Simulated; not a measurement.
# Simulated STM of 2 layers of PbTe on Mo(100), part 2 of 3

What would an STM show on 2 layers of PbTe on Mo(100) at several biases?

Plane-wave DFT, PBE-D3(BJ), built-in PAW (the session's first sound run).

So far, work function, upper face (eV): step 2 (relaxing the slab) 3.73.

## 3. Band densities for the images

This step: plane-wave DFT, PBE-D3(BJ), built-in PAW; Tersoff-Hamann images.

In the Tersoff-Hamann model the current follows the density of the states between the Fermi level and the bias, at the tip's place. That density is a faint tail, so the mesh is dense, empty bands are added and converged tightly, and narrow windows give the spectrum.

input.yaml

```yaml
crystal:
  lattice:
    - [4.56790981, 0.0, 0.0]
    - [0.0, 4.56790981, 0.0]
    - [0.0, 0.0, 27.555]
  atoms:
    - { symbol: Mo, position: [0.0, 0.5, 0.3084739612] }
    - { symbol: Mo, position: [0.5, 0.0, 0.3084739612] }
    - { symbol: Mo, position: [0.0, 0.0, 0.3656323716] }
    - { symbol: Mo, position: [0.5, 0.5, 0.3656323716] }
    - { symbol: Mo, position: [0.0, 0.5, 0.4232530683] }
    - { symbol: Mo, position: [0.5, 0.0, 0.4232530683] }
    - { symbol: Mo, position: [0.0, 0.0, 0.4746591604] }
    - { symbol: Mo, position: [0.5, 0.5, 0.4701118556] }
    - { symbol: Pb, position: [0.5, 0.5, 0.5724991757] }
    - { symbol: Te, position: [0.0, 0.0, 0.5758902027] }
    - { symbol: Pb, position: [0.0, 0.0, 0.6903183749] }
    - { symbol: Te, position: [0.5, 0.5, 0.6840420652] }
kpoints:
  mp_grid: { grid: [14, 14, 1] }
hamiltonian:
  xc: pbe
  dispersion: d3bj
scf:
  occupations: { method: fermi_dirac, width: 0.05 }
  convergence: { dr2_threshold: 1.0e-09 }
  n_extra_bands: 25
efield:
  axis: 3
  dipole_correction: true
  ramp_position: 0.97
  ramp_width: 0.06
output:
  band_densities:
    - { e_range: [-0.2, 0] }
    - { e_range: [-0.7, 0] }
    - { e_range: [-1.5, 0] }
    - { e_range: [0, 0.2] }
    - { e_range: [0, 0.7] }
    - { e_range: [0, 1.5] }
    - { e_range: [-2.0, -1.8] }
    - { e_range: [-1.8, -1.6] }
    - { e_range: [-1.6, -1.4] }
    - { e_range: [-1.4, -1.2] }
    - { e_range: [-1.2, -1.0] }
    - { e_range: [-1.0, -0.8] }
    - { e_range: [-0.8, -0.6] }
    - { e_range: [-0.6, -0.4] }
    - { e_range: [-0.4, -0.2] }
    - { e_range: [0.2, 0.4] }
    - { e_range: [0.4, 0.6] }
    - { e_range: [0.6, 0.8] }
    - { e_range: [0.8, 1.0] }
    - { e_range: [1.0, 1.2] }
    - { e_range: [1.2, 1.4] }
    - { e_range: [1.4, 1.6] }
    - { e_range: [1.6, 1.8] }
    - { e_range: [1.8, 2.0] }
  band_residual_tolerance: 0.0001
  dos: { projected: true, e_range: [-5, 4] }
  write_potential: true
  write_density: true
  volumetric_format: npy
```

Run with:

```
> dft run input.yaml --threads 4 --pin off --max-ram 6144MiB --backend cpu --events-out ev --progress --plain --runs-dir out
```

Numbers of over 12 decimals in the logs are rounded to 6 here.

Log:

```text
[...]
Crystal: 12 atoms, lattice volume = 574.957 Å³
Basis set: ecut = 420 eV, 11253 PW (Γ)
Bands: 111, of which v1, the nominal top of the filled ones, is band 86 counted from 1 (85 counted from 0)
Symmetry: 8 space group operations
[...]
k-points: 36 of 196
[...]
SCF iter   1: F=—  HF=-77419.910239 eV  |F-HF|=—  |Δ(HF+E_count)|=         —  Δρ=7.67e-3  dr2=2.54e0  ethr=1.77e-3  p=0.068 e·Å  D=2.12e-2 V/Å  ΔV_dip=-0.59 eV  dr2_dipole=3.97e-3  V_vac-E_F(+/−)=3.52/4.11 eV  ⟨swp⟩=7.9  Hψ=18051  notcnv=0  defer=98
[...]
SCF iter  12: F=-77419.790288 eV  HF=-77419.790288 eV  |F-HF|=2.18e-10  |Δ(HF+E_count)|=  7.86e-10  Δρ=1.19e-7  dr2=1.45e-10  ethr=1.00e-12  p=0.008 e·Å  D=2.55e-3 V/Å  ΔV_dip=-0.07 eV  dr2_dipole=2.21e-13  V_vac-E_F(+/−)=3.71/3.78 eV  ⟨swp⟩=14.9  Hψ=15230  notcnv=0
SCF 1 converged in 12 iterations: F = -77419.790288 eV  dr2 = 1.45e-10
[...]
NSCF: frozen V_eff on 17 k-points
efield: sawtooth ramp at fractional position 0.9700 (kept from the solve that this one continues, or follows in the run), width 0.0600; the density the first Hamiltonian is built on has a dipole p = 0.008 e·Å; the dipole correction subtracts the counter field D = 2.55e-3 V/Å, which shifts the + side's vacuum level by -0.07 eV against the − side's; the planar-averaged density in the ramp window peaks in size at 3.6e-6 e/Å³
[...]
SCF converged after 12 iterations
Free energy (F): -77419.790288 eV
[...]
Internal energy: -77419.692930 eV  (E = F + TS)
E sigma→0 (E₀):  -77419.741609 eV
Entropy (-TS):   -0.097358 eV (-8.113 meV/atom)
Fermi energy:    4.691489 eV
Dipole field:    D = 0.002553 V/Å  (p = 0.008111 e·Å, saw-weighted, corrected)
Work function:   Φ+ = 3.7145 eV   Φ− = 3.7849 eV
[...]
--- Band table (eV; the first three rows and the last of 36) ---
  k-point 0: bands = [... 82 lower, 4.2701, 4.2701, 4.5174, 4.7121, 5.0309, 5.3623, 5.3623, 6.1424, ... 21 higher]
  k-point 1: bands = [... 82 lower, 4.2738, 4.2869, 4.5433, 4.6878, 4.9418, 5.3884, 5.5706, 5.9335, ... 21 higher]
  k-point 2: bands = [... 82 lower, 4.3054, 4.4030, 4.4675, 4.7402, 4.9816, 5.4691, 5.5469, 5.7895, ... 21 higher]
  k-point 35: bands = [... 82 lower, 4.5279, 4.5328, 4.5803, 4.5803, 5.2158, 5.4402, 5.7341, 5.7341, ... 21 higher]
--- Band densities, each state counted as filled ---
  window                                       electrons  max residual (eV)  cut levels
  e_range: [-0.2, 0]                            2.132653             3.7e-6           0
  e_range: [-0.7, 0]                           10.775510             3.7e-6           0
  e_range: [-1.5, 0]                           18.336735             3.7e-6           0
  e_range: [0, 0.2]                             1.908163             2.1e-5           0
  e_range: [0, 0.7]                             6.071429             4.6e-5           0
  e_range: [0, 1.5]                            18.040816             4.6e-5           0
  e_range: [-2, -1.8]                           2.714286             2.3e-6           0
  e_range: [-1.8, -1.6]                         2.091837             2.2e-6           0
  e_range: [-1.6, -1.4]                         2.836735             2.2e-6           0
  e_range: [-1.4, -1.2]                         2.061224             2.3e-6           0
  e_range: [-1.2, -1]                           1.989796             2.3e-6           0
  e_range: [-1, -0.8]                           1.663265             2.7e-6           0
  e_range: [-0.8, -0.6]                         1.765306             2.7e-6           0
  e_range: [-0.6, -0.4]                         3.826531             2.7e-6           0
  e_range: [-0.4, -0.2]                         3.755102             2.7e-6           0
  e_range: [0.2, 0.4]                           1.540816             4.6e-5           0
  e_range: [0.4, 0.6]                           1.826531             4.2e-5           0
  e_range: [0.6, 0.8]                           1.908163             3.4e-5           0
  e_range: [0.8, 1]                             2.510204             3.3e-5           0
  e_range: [1, 1.2]                             2.673469             3.5e-5           0
  e_range: [1.2, 1.4]                           3.346939             3.5e-5           0
  e_range: [1.4, 1.6]                           4.112245             3.5e-5           0
  e_range: [1.6, 1.8]                           2.673469             2.5e-5           0
  e_range: [1.8, 2]                             3.908163             3.4e-5           0
```

Wall time 2.2 min (4 threads of Arm Neoverse V2, shared host); peak memory 3 GiB.

Numbers from this step:

```yaml
energy_at_zero_smearing: -77419.7416 eV
work_function_upper_face: 3.715 eV
work_function_lower_face: 3.785 eV
dipole_along_the_normal: 0.008111 e·Å
decay_constant_at_minus_0p2_v: 0.9439 Å⁻¹
decay_constant_at_minus_0p7_v: 0.9930 Å⁻¹
decay_constant_at_minus_1p5_v: 1.013 Å⁻¹
decay_constant_at_plus_0p2_v: 0.9506 Å⁻¹
decay_constant_at_plus_0p7_v: 0.9596 Å⁻¹
decay_constant_at_plus_1p5_v: 0.9544 Å⁻¹
step_between_the_vacuum_levels: -0.07035 eV
```

Tip height over the top atom over a1 and a2. Constant current at the density 2.702e-05 e/Å^3, sample bias +0.7 V.

Ten even steps from '_' (4.46 Å) to '@' (4.61 Å):
```
@@@@%%##++--..______..--++##%%@@
%%%%##**==--..______..--==**##%%
####**++--::..______..::--++**##
++++==--::..__________..::--==++
------::....__________....::----
........__________________......
________________________________
________________________________
________________________________
........__________________......
------::....__________....::----
++++==--::..__________..::--==++
####**++--::..______..::--++**##
%%%%##**==--..______..--==**##%%
@@@@%%##++--..______..--++##%%@@
@@@@%%##++--..______..--++##%%@@
```
Columns: a1 from 0 to 0.938; rows upwards: a2 from 0 to 0.938.

Tip height over the top atom over a1 and a2. Constant current at the density 1.736e-03 e/Å^3, sample bias +1.5 V.

Ten even steps from '0' (2.64 Å) to '9' (3.41 Å):
```
9998653111356899
9987642101246789
8876532000235678
7665421000124566
5543210000012345
3322100000001223
1110000000000011
1100000000000001
1110000000000011
3322100000001223
5543210000012345
7665421000124566
8876532000235678
9987642101246789
9998653111356899
9998753111357899
```
Columns: a1 from 0 to 0.938; rows upwards: a2 from 0 to 0.938.

Tip height over the top atom over a1 and a2. Constant current at the density 3.381e-04 e/Å^3, sample bias -0.7 V.

Ten even steps from '0' (2.84 Å) to '9' (3.25 Å):
```
9987532000235789
8876531000135678
7765431000134567
5554321111123455
4333221111122333
2211111222111112
0000112222211000
0000112222211000
0000112222211000
2211111222111112
4333221111122333
5554321111123455
7765431000134567
8876531000135678
9987532000235789
9987542000245789
```
Columns: a1 from 0 to 0.938; rows upwards: a2 from 0 to 0.938.

Tip height over the top atom over a1 and a2. Constant current at the density 1.927e-05 e/Å^3, sample bias -1.5 V.

Ten even steps from '_' (4.46 Å) to '@' (4.60 Å):
```
@@@@%%**++--..______..--++**%%@@
%%%%##**==::..______..::==**##%%
##****++--::..______..::--++****
++++==--::..__________..::--==++
----::::....__________....::::--
........__________________......
________________________________
________________________________
________________________________
........__________________......
----::::....__________....::::--
++++==--::..__________..::--==++
##****++--::..______..::--++****
%%%%##**==::..______..::==**##%%
@@@@%%**++--..______..--++**%%@@
@@@@%%##++--..______..--++##%%@@
```
Columns: a1 from 0 to 0.938; rows upwards: a2 from 0 to 0.938.

Density over a1 and a2. Constant height 4.5 Å over the top atom, sample bias -0.7 V.

Values in units of 1e-5 e/Å³, 16 rows by 16 columns:
```
2.2 2.2 2.1 2.0 1.9 1.8 1.7 1.7 1.7 1.7 1.7 1.8 1.9 2.0 2.1 2.2
2.1 2.1 2.1 2.0 1.9 1.8 1.7 1.7 1.7 1.7 1.7 1.8 1.9 2.0 2.1 2.1
2.0 2.0 2.0 1.9 1.8 1.8 1.7 1.7 1.6 1.7 1.7 1.8 1.8 1.9 2.0 2.0
1.9 1.9 1.9 1.8 1.8 1.7 1.7 1.6 1.6 1.6 1.7 1.7 1.8 1.8 1.9 1.9
1.8 1.8 1.8 1.8 1.7 1.7 1.6 1.6 1.6 1.6 1.6 1.7 1.7 1.8 1.8 1.8
1.7 1.7 1.7 1.7 1.7 1.6 1.6 1.6 1.6 1.6 1.6 1.6 1.7 1.7 1.7 1.7
1.7 1.7 1.7 1.7 1.6 1.6 1.6 1.6 1.6 1.6 1.6 1.6 1.6 1.7 1.7 1.7
1.7 1.7 1.7 1.6 1.6 1.6 1.6 1.6 1.6 1.6 1.6 1.6 1.6 1.6 1.7 1.7
1.7 1.7 1.7 1.7 1.6 1.6 1.6 1.6 1.6 1.6 1.6 1.6 1.6 1.7 1.7 1.7
1.7 1.7 1.7 1.7 1.7 1.6 1.6 1.6 1.6 1.6 1.6 1.6 1.7 1.7 1.7 1.7
1.8 1.8 1.8 1.8 1.7 1.7 1.6 1.6 1.6 1.6 1.6 1.7 1.7 1.8 1.8 1.8
1.9 1.9 1.9 1.8 1.8 1.7 1.7 1.6 1.6 1.6 1.7 1.7 1.8 1.8 1.9 1.9
2.0 2.0 2.0 1.9 1.8 1.8 1.7 1.7 1.6 1.7 1.7 1.8 1.8 1.9 2.0 2.0
2.1 2.1 2.1 2.0 1.9 1.8 1.7 1.7 1.7 1.7 1.7 1.8 1.9 2.0 2.1 2.1
2.2 2.2 2.1 2.0 1.9 1.8 1.7 1.7 1.7 1.7 1.7 1.8 1.9 2.0 2.1 2.2
2.2 2.2 2.1 2.0 1.9 1.8 1.7 1.7 1.7 1.7 1.7 1.8 1.9 2.0 2.1 2.2
```
Columns: a1 from 0 to 0.938; rows upwards: a2 from 0 to 0.938.

The local density of states 4 A over the top atom by energy, zero at the Fermi level; values in e/(Å³ eV):

```
energy (eV)  mean over the cell  over Pb (atom 11)  over Te (atom 12)
      -1.90              8.4e-6             4.4e-6             1.9e-5
      -1.70              5.6e-6             3.6e-6             1.0e-5
      -1.50              2.0e-5             1.2e-5             3.5e-5
      -1.30              7.4e-6             1.2e-5             8.8e-6
      -1.10              6.8e-6             8.4e-6             9.6e-6
      -0.90              4.9e-6             5.8e-6             6.4e-6
      -0.70              7.3e-6             8.0e-6             1.1e-5
      -0.50              4.3e-5             5.3e-5             4.6e-5
      -0.30              9.6e-5             1.3e-4             7.9e-5
      -0.10              9.9e-5             1.4e-4             8.1e-5
       0.10              1.5e-4             2.0e-4             1.3e-4
       0.30              5.2e-5             6.0e-5             6.2e-5
       0.50              1.1e-4             1.3e-4             1.1e-4
       0.70              1.6e-4             2.8e-4             9.3e-5
       0.90              1.9e-4             3.6e-4             7.7e-5
       1.10              2.4e-4             5.0e-4             7.7e-5
       1.30              2.8e-4             6.4e-4             8.9e-5
       1.50              3.3e-4             6.8e-4             1.4e-4
       1.70              1.2e-4             1.8e-4             8.6e-5
       1.90              1.8e-4             2.7e-4             1.5e-4
```

States from -1.5 to 0 eV. Table of planar mean of the window's density by height over the top atom:

```
height over the top atom (Å)  planar mean of the window's density (e/Å³)
                        1.50                                     0.00651
                        1.75                                     0.00420
                        2.00                                     0.00266
                        2.25                                     0.00166
                        2.50                                     0.00103
                        2.75                                      6.4e-4
                        3.00                                      3.9e-4
                        3.25                                      2.4e-4
                        3.50                                      1.5e-4
                        3.75                                      8.9e-5
                        4.00                                      5.4e-5
                        4.25                                      3.2e-5
                        4.50                                      1.9e-5
                        4.75                                      1.1e-5
                        5.00                                      6.8e-6
                        5.25                                      4.0e-6
                        5.50                                      2.4e-6
                        5.75                                      1.4e-6
                        6.00                                      8.4e-7
                        6.25                                      5.0e-7
                        6.50                                      2.9e-7
                        6.75                                      1.7e-7
                        7.00                                      1.0e-7
```

Projected DOS per atom over height of the atomic layer and energy from the Fermi level. Layers: Mo2 Mo2 Mo2 Mo2 TePb TePb from below.

Values in states/eV, 22 rows by 6 columns, each cell a mean:
```
0.90 1.14 1.08 1.41 0.57 0.51
0.48 0.68 0.58 0.59 0.33 0.38
1.29 1.94 2.21 1.38 0.50 0.51
1.71 2.04 2.20 1.61 0.53 0.55
1.83 1.60 1.60 1.23 0.67 0.86
2.16 1.64 1.37 1.02 0.62 1.15
1.48 0.98 0.69 0.99 0.45 0.88
1.31 0.70 0.44 1.04 0.32 0.26
1.83 0.62 0.57 1.19 0.28 0.25
3.37 1.14 0.69 2.33 0.31 0.29
2.18 0.82 0.62 1.96 0.23 0.16
1.31 0.74 0.77 1.10 0.39 0.69
1.34 0.96 0.95 1.06 0.47 0.73
1.29 1.01 1.02 1.08 0.68 0.76
1.27 1.39 1.69 1.25 1.04 1.10
1.28 2.20 2.09 1.60 0.81 1.02
1.30 2.00 1.75 1.22 0.67 0.74
0.84 1.37 1.43 1.23 1.04 0.86
0.47 1.31 1.57 0.96 0.96 0.70
0.38 1.21 1.41 0.70 0.69 0.37
0.18 0.61 0.75 0.46 0.47 0.26
0.06 0.20 0.24 0.15 0.25 0.12
```
Columns: height of the atomic layer (Å) from 8.5 to 18.9 (not evenly spaced); rows upwards: energy from the Fermi level (eV) from -4.97 to 3.29.

Band density in the ca plane at fractional y = 0.000, with atoms of Mo and Te and Pb within 0.2 Å of it.

Ten steps, logarithmic in the rise over the least value, from '0' (0.00 × 1e-2 Å⁻³) to '9' (8.61 × 1e-2 Å⁻³), each cell a mean:
```
43345777644568888531112222344333334321000000
44445676433468777531123322333200133321000000
55555554323455555431123332222210122211000000
77777532345555444421012221111100111110000000
99998532466765444321001211000000011100000000
99998532467765544321001111000000001100000000
99998532467765544321001211000000011100000000
88897532356665444321012221111000011110000000
66666543333455455431023322122110122211000000
54445665423456666531123332233210233221000000
44345677543568888631122222344221234321000000
33345777644568887531112212344344434321000000
```
Columns run along c (16.0 Å, from fractional 0.28 to 0.86 of the cell), rows up along a (4.6 Å). Atoms in or near the plane, at fractional coordinates: Mo at (0.31, 0.50), Mo at (0.37, 0.00), Mo at (0.42, 0.50), Mo at (0.47, 0.00), Te at (0.58, 0.00), Pb at (0.69, 0.00).

Band density in the ca plane at fractional y = 0.000, with atoms of Mo and Te and Pb within 0.2 Å of it.

Ten steps, logarithmic in the rise over the least value, from '0' (0.00 Å⁻³) to '9' (0.41 Å⁻³), each cell a mean:
```
33446778644578998531112212333222233211000000
44556777544578998531122222233200123210000000
56666654333567766421123322122110122110000000
78887543345565554321012221111100011100000000
99998643467765443210001111000000000000000000
99998643467764333210001110000000000000000000
99998643467764433210001110000000000000000000
89997543356665443310011211000000011100000000
67776543334566655321122221111100111110000000
45566665433567887531123322222200122210000000
33456777644579998631122222233211133211000000
23345777644568998531112212333333323211000000
```
Columns run along c (16.0 Å, from fractional 0.28 to 0.86 of the cell), rows up along a (4.6 Å). Atoms in or near the plane, at fractional coordinates: Mo at (0.31, 0.50), Mo at (0.37, 0.00), Mo at (0.42, 0.50), Mo at (0.47, 0.00), Te at (0.58, 0.00), Pb at (0.69, 0.00).

Band density in the ca plane at fractional y = 0.000, with atoms of Mo and Te and Pb within 0.2 Å of it.

Ten steps, logarithmic in the rise over the least value, from '0' (0.00 Å⁻³) to '9' (0.58 Å⁻³), each cell a mean:
```
12234455788864557999853233333333321133321000
12334556787764457899753334443322322333321000
12345666666554456777542234443222222222210000
13467888754456666665432123332111111111100000
13579999764457787554321111221100111111000000
13579999864357887544321001111100111110000000
13579999864357887554321101111100111110000000
13468999754457777655432112322111111111100000
12456777665555556666532234443211111122110000
12345566677654456888643234444322222233211000
12334455788864457999853333333333322233321000
12233445688864557899853222332333321033321000
```
Columns run along c (16.0 Å, from fractional 0.23 to 0.81 of the cell), rows up along a (4.6 Å). Atoms in or near the plane, at fractional coordinates: Mo at (0.31, 0.50), Mo at (0.37, 0.00), Mo at (0.42, 0.50), Mo at (0.47, 0.00), Te at (0.58, 0.00), Pb at (0.69, 0.00).

By hand: a state at energy E under a flat barrier decays with κ = 0.512 √(barrier in eV) Å⁻¹. For the window at +0.2 V the mean barrier is 3.71 − (+0.10) = 3.61 eV, so κ = 0.97 Å⁻¹ for states at the zone centre; the fit gives 0.95 Å⁻¹. It is smaller, as where the barrier has not reached its full height so near the surface.

Over the biases and setpoints the corrugation runs from 0.14 to 0.77 Å.

[end of part 2 of 3]

[Logs are printed without paths, hosts, clocks, repeated set-up lines and the standing remarks that a program may print on its own settings, such as how far it seeks lower states.]

[Hosts, paths, dates, database ids (printed as entryN), source tags and the programs' standing remarks are cut or masked in the printed files.]
